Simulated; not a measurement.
# What other settings do to the phonons of ScBr3 (model cell, started as ReO3 type), part 3 of 3

Aim: a phonon run on ScBr3 (model cell, started as ReO3 type) at the usual settings, then tests of other inputs against it.

DFT PBE, scalar-relativistic, plane waves, PAW.

So far, highest frequency on the path or at a solved wavevector (cm⁻¹): 280 in steps 3, 4 and 5.

The structure was built from a prototype and need not be the compound's stable phase.

## (6) Test: first element's mass doubled

The change under test: first element's mass doubled. Force constants stay, and frequencies scale with the masses. Against the base run the input also has no typed dielectric and Born tensors.

input.yaml

```yaml
crystal:
  lattice:
    - [5.3026677819, 0.0, 0.0]
    - [0.0, 5.3026677819, 0.0]
    - [0.0, 0.0, 5.3026677819]
  atoms:
    - { symbol: Sc, position: [0.0, 0.0, 0.0] }
    - { symbol: Br, position: [0.5, 0.0, 0.0] }
    - { symbol: Br, position: [0.0, 0.5, 0.0] }
    - { symbol: Br, position: [0.0, 0.0, 0.5] }
kpoints:
  mp_grid: { grid: [6, 6, 6] }
hamiltonian:
  xc: pbe
scf:
  occupations: { method: fixed }
output:
  eigenvalues: true
phonons:
  method: dfpt
  qmesh: [2, 2, 2]
  temperatures: { t_max: 1000, t_step: 50 }
  qpath:
    path:
      - [[0.0, 0.0, 0.0], [0.0, 0.5, 0.0], [0.5, 0.5, 0.0], [0.0, 0.0, 0.0], [0.5, 0.5, 0.5], [0.0, 0.5, 0.0]]
      - [[0.5, 0.5, 0.5], [0.5, 0.5, 0.0]]
    npoints: 10
  masses: [{ species: Sc, mass: 89.912 }]
```

On the command line:

```
$ dft run input.yaml --threads 4 --pin off --max-ram 7168MiB --backend cpu --events-out ev --progress --plain --runs-dir out
```

Numbers of over 12 decimals in the logs are rounded to 6 here.

Log:

```text
[...]
Crystal: 4 atoms, lattice volume = 149.102 Å³
Basis set: ecut = 420 eV, 2945 PW (Γ), exchange–correlation on 72×72×72 points (8 copies of the dense FFT grid, shifted against one another)
Bands: 20, of which v1, the nominal top of the filled ones, is band 16 counted from 1 (15 counted from 0)
Symmetry: 48 space group operations
k-points: 20 of 216
[...]
SCF iter   1: F=—  HF=-10491.669148 eV  |F-HF|=—  |Δ(HF+E_count)|=         —  Δρ=1.44e-3  dr2=6.16e-3  ethr=1.77e-3  ⟨swp⟩=4.7  Hψ=1821  notcnv=0  defer=24
[...]
SCF iter   9: F=-10491.669212 eV  HF=-10491.669212 eV  |F-HF|=7.28e-12  |Δ(HF+E_count)|=  1.46e-11  Δρ=2.26e-8  dr2=1.01e-12  ethr=1.00e-12  ⟨swp⟩=8.0  Hψ=2283  notcnv=0
SCF 1 converged in 9 iterations: F = -10491.669212 eV  dr2 = 1.01e-12
[...]
k-points: 40 of 216 (irreducible under 8 space group operations, time reversal used)
[...]
iter 1 solved again at ethr=1.36e-7 eV; its pass at ethr=3.10e-3 eV (dr2=4.36e-5 eV) is discarded
SCF iter   1: F=—  HF=-10491.669211 eV  |F-HF|=—  |Δ(HF+E_count)|=         —  Δρ=3.32e-7  dr2=2.01e-10  ethr=1.36e-7  ⟨swp⟩=4.2  Hψ=6226  notcnv=0  defer=68
eigensolver tolerance schedule: the retry pair's looser diagonalisation over-reported the residual by 216904.67 of it (diagonalisation noise at an unbounded share of the residual, at the tolerance the schedule requests for it); recorded, not acted on — ethr = c·dr2/N_el stays at c = 1.0e-1
[...]
SCF iter   2: F=—  HF=-10491.669212 eV  |F-HF|=—  |Δ(HF+E_count)|=   9.15e-7  Δρ=2.25e-7  dr2=1.00e-10  ethr=1.00e-12  ⟨swp⟩=4.2  Hψ=2401  notcnv=0  defer=60
SCF iter   3: F=-10491.669212 eV  HF=-10491.669212 eV  |F-HF|=1.82e-11  |Δ(HF+E_count)|=  1.82e-11  Δρ=1.22e-7  dr2=2.49e-11  ethr=1.00e-12  ⟨swp⟩=6.0  Hψ=2593  notcnv=0
SCF 2 converged in 3 iterations: F = -10491.669212 eV  dr2 = 2.49e-11
[...]
Bands: 17, of which v1, the nominal top of the filled ones, is band 16 counted from 1 (15 counted from 0)
k-points: 10 of 216
[...]
Eigensolver: Dense (10 Hₖ)
SCF iter   1: F=—  HF=-10491.664460 eV  |F-HF|=—  |Δ(HF+E_count)|=         —  Δρ=4.70e-5  dr2=1.16e-6  ethr=1.00e-1
[...]
SCF iter   3: F=-10491.664464 eV  HF=-10491.664464 eV  |F-HF|=2.70e-8  |Δ(HF+E_count)|=   1.19e-6  Δρ=6.11e-6  dr2=5.29e-8  ethr=8.15e-10
SCF 1 converged in 3 iterations: F = -10491.664464 eV  dr2 = 5.29e-8
[...]
SCF converged after 9 iterations
Free energy (F): -10491.669212 eV
[...]
Internal energy: -10491.669212 eV  (E = F + TS)
E sigma→0 (E₀):  -10491.669212 eV
Fermi energy:    1.064710 eV
[...]
--- Band table (eV; the first three rows and the last of 20) ---
  k-point 0: bands = [... 12 lower, 0.2857, 0.5027, 0.5027, 0.5027, 2.9688, 2.9688, 2.9688, 3.6700]
  k-point 1: bands = [... 12 lower, 0.1586, 0.2466, 0.4438, 0.4438, 2.9733, 3.2333, 3.2333, 3.6706]
  k-point 2: bands = [... 12 lower, -0.2159, 0.1707, 0.4247, 0.4247, 2.9823, 3.6719, 3.7102, 3.7102]
  k-point 19: bands = [... 12 lower, -1.4233, 1.0647, 1.0647, 1.0647, 4.2879, 4.2879, 4.2879, 6.5159]
[...]
ASR residual: 6.303e-5 → 0.000e0 eV/Å²; symmetrization residual: 1.069e-5 eV/Å²
  ASR residual per site (eV/Å²): 6.30e-5 4.47e-5 4.47e-5 4.47e-5
[...]
Unit cell's response to a homogeneous field: 3 representative field directions (Σ response iterations 15)
  ε∞ (high-frequency dielectric tensor):
        4.339998     0.000000     0.000000
        0.000000     4.339998     0.000000
        0.000000     0.000000     4.339998
  ε⁰ (static dielectric tensor): not given — the deck does not say what the cell's rigid motions are, and on a molecule in a box or a wire the rigid rotations would enter the sum over the modes at Γ. For a crystal or a slab, whose only rigid motions are the translations, set phonons.rigid_motions: translations.
  Born effective charges Z* (e; rows j = field, columns β = displacement):
    site 0:
         5.17707    0.00000   -0.00000
         0.00000    5.17707    0.00000
        -0.00000    0.00000    5.17707
    site 1:
        -4.18551   -0.00000    0.00000
         0.00000   -0.49578    0.00000
        -0.00000    0.00000   -0.49578
    site 2:
        -0.49578    0.00000    0.00000
         0.00000   -4.18551    0.00000
        -0.00000    0.00000   -0.49578
    site 3:
        -0.49578    0.00000    0.00000
        -0.00000   -0.49578    0.00000
         0.00000    0.00000   -4.18551
  Z* charge neutrality: 6.695e-3 e pre-enforcement
  solved inside a basis spanned on the 6×6×6 k-mesh, on 6×6×6 k-points, its susceptibility summed on 10×10×10: ε∞ is read to err by 1.3e-2, Z* by 2.8e-2 e; Z* is corrected for what the basis lacks
  optical modes at Γ without the LO–TO term, one row a degenerate level:
      ω (cm⁻¹)  modes    IR ((D/Å)²/amu)
         36.33      3            14.5504
         44.54      3             0.0000
        140.84      3            21.6814
  optical modes at Γ + LO–TO along q̂ = [1.0000, 0.0000, 0.0000]:
      ω (cm⁻¹)  modes    IR ((D/Å)²/amu)
         36.33      2             9.7003
         44.54      3             0.0000
         83.28      1             0.4667
        140.84      2            14.4542
        232.44      1            11.6105
  optical modes at Γ + LO–TO along q̂ = [0.0000, 1.0000, 0.0000]:
      ω (cm⁻¹)  modes    IR ((D/Å)²/amu)
         36.33      2             9.7003
         44.54      3             0.0000
         83.28      1             0.4667
        140.84      2            14.4542
        232.44      1            11.6105
  optical modes at Γ + LO–TO along q̂ = [0.0000, 0.0000, 1.0000]:
      ω (cm⁻¹)  modes    IR ((D/Å)²/amu)
         36.33      2             9.7003
         44.54      3             0.0000
         83.28      1             0.4667
        140.84      2            14.4542
        232.44      1            11.6105
--- Phonons (arbitrary-q DFPT): 4 irreducible q on the 2×2×2 mesh ---
[...]
interpolated dispersion: 63 rows × 12 modes
[...]
```

The job ended after 82 s (4 threads of Arm Neoverse V2, shared host; peak memory 0.92 GiB; 5.2 min of CPU time).

This step gave:

```
sum-rule residual before enforcement                    : 6.30e-5 eV/Å²
miss of the charge sum rule                             : 0.006695 e
estimated error of the dielectric tensor                : 0.01322
highest frequency on the path or at a solved wavevector : 232.4 cm⁻¹
highest optical mode at the zone centre (no LO-TO term) : 140.8 cm⁻¹
lowest optical zone-centre mode                         : 36.33 cm⁻¹
top of the zone-centre spectrum with the field          : 232.4 cm⁻¹
```

Frequencies (cm⁻¹) solved at each irreducible wavevector; negative means imaginary. Frequencies by wavevector, by row:

| q in reciprocal lattice units | star | mode 1 | mode 2 | mode 3 | mode 4 | mode 10 | mode 11 | mode 12 |
| --- | --- | --- | --- | --- | --- | --- | --- | --- |
| 0 0 0 | 1 | 0 | 0 | 0 | 36.3 | 140.8 | 140.8 | 140.8 |
| 0 0 -0.5 | 3 | 29.8 | 29.8 | 42.9 | 42.9 | 137.7 | 167.6 | 187.5 |
| 0 -0.5 -0.5 | 3 | -33.2 | 47.1 | 53.4 | 53.4 | 169.6 | 169.6 | 200.5 |
| -0.5 -0.5 -0.5 | 1 | -33.2 | -33.2 | -33.2 | 81.8 | 173.1 | 173.1 | 211.2 |

With first element's mass doubled the modes on the same q mesh, paired by rank, move by up to 71.7 cm⁻¹.

## (7) Outcome

| Item | Value |
| --- | --- |
| highest optical mode at the zone centre (no LO-TO term), base | 149 cm⁻¹ |
| lowest optical zone-centre mode, base | 44.5 cm⁻¹ |
| highest optical mode at the zone centre (no LO-TO term), SCF threshold 1e-05 eV | 149 cm⁻¹ |
| lowest optical zone-centre mode, SCF threshold 1e-05 eV | 44.5 cm⁻¹ |
| highest optical mode at the zone centre (no LO-TO term), coarser exchange-correlation grid | 149 cm⁻¹ |
| lowest optical zone-centre mode, coarser exchange-correlation grid | 44.5 cm⁻¹ |
| highest optical mode at the zone centre (no LO-TO term), first element's mass doubled | 141 cm⁻¹ |
| lowest optical zone-centre mode, first element's mass doubled | 36.3 cm⁻¹ |

Of the tests that ran, the largest move (71.7 cm⁻¹) comes with first element's mass doubled. With SCF threshold 1e-05 eV the modes on the same q mesh, paired by rank, move by less than 0.1 cm⁻¹. The program converged the ground state far past the typed threshold, as a response run does, so the frequencies hardly move; the sum-rule residuals can still show it. With coarser exchange-correlation grid the modes on the same q mesh, paired by rank, move by less than 0.1 cm⁻¹. With first element's mass doubled the modes on the same q mesh, paired by rank, move by up to 71.7 cm⁻¹. The base run itself has imaginary modes: it ran to its end, but the structure is not a minimum. The starting cell was built on a prototype and not taken from a measurement, so the phase need not exist. These are harmonic frequencies at zero temperature: anharmonic shifts, linewidths and thermal expansion are left out.

[Logs are printed without paths, hosts, clocks, repeated set-up lines and the standing remarks that a program may print on its own settings, such as how far it seeks lower states.]

[Hosts, paths, dates, database ids (printed as entryN), source tags and the programs' standing remarks are cut or masked in the printed files.]
